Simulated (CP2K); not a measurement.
Two runs for the S L₂,₃ edge of sulfur tetrafluoride. Run A: CP2K XAS_TDP, all-electron GAPW, PBEh(45%), aug-cc-pVTZ, TDA, ZORA, spin–orbit coupling. Run B differs in one setting.

First lines with a strength over 0.0003. A:

```
              atom  energy (eV)  states  strength, one atom
S2 (bonded to 4 F)       165.83       2              0.0022
                         166.16       1              0.0016
                         166.86       1              0.0023
                         167.39       1              0.0055
                         167.85       1              0.0004
```

B:

```
              atom  energy (eV)  states  strength, one atom
S2 (bonded to 4 F)       168.26       2              0.0021
                         168.58       1              0.0017
                         169.27       1              0.0025
                         169.84       1              0.0058
                         170.37       1              0.0004
```

Q: Which was it: the basis, GW2X switched on, the functional?

The functional (functional from PBEh(45%) to PBEh(60%); the lines alone don't name the new value). A functional moves all lines by electronvolts and changes their spacings and strengths. The lowest line over the strength cut lies at 168.26 eV, against 165.83 eV (PBEh(45%), aug-cc-pVTZ).

What the underlying runs cost (CP2K, core-level spectrum, F4S, 5 atoms, basis aug-cc-pVTZ), all on 2 threads of Arm Neoverse V1, shared host:

| level | wall time |
| --- | --- |
| PBEh(45%), all-electron | 90 s |
| PBEh(60%), all-electron | 88 s |

[Banner, clock and machine lines of the logs are left out without a mark of their own.]

[Logs are printed without paths, hosts, clocks, repeated set-up lines and the standing remarks that a program may print on its own settings, such as how far it seeks lower states.]

[Hosts, paths, dates, database ids (printed as entryN), source tags and the programs' standing remarks are cut or masked in the printed files.]
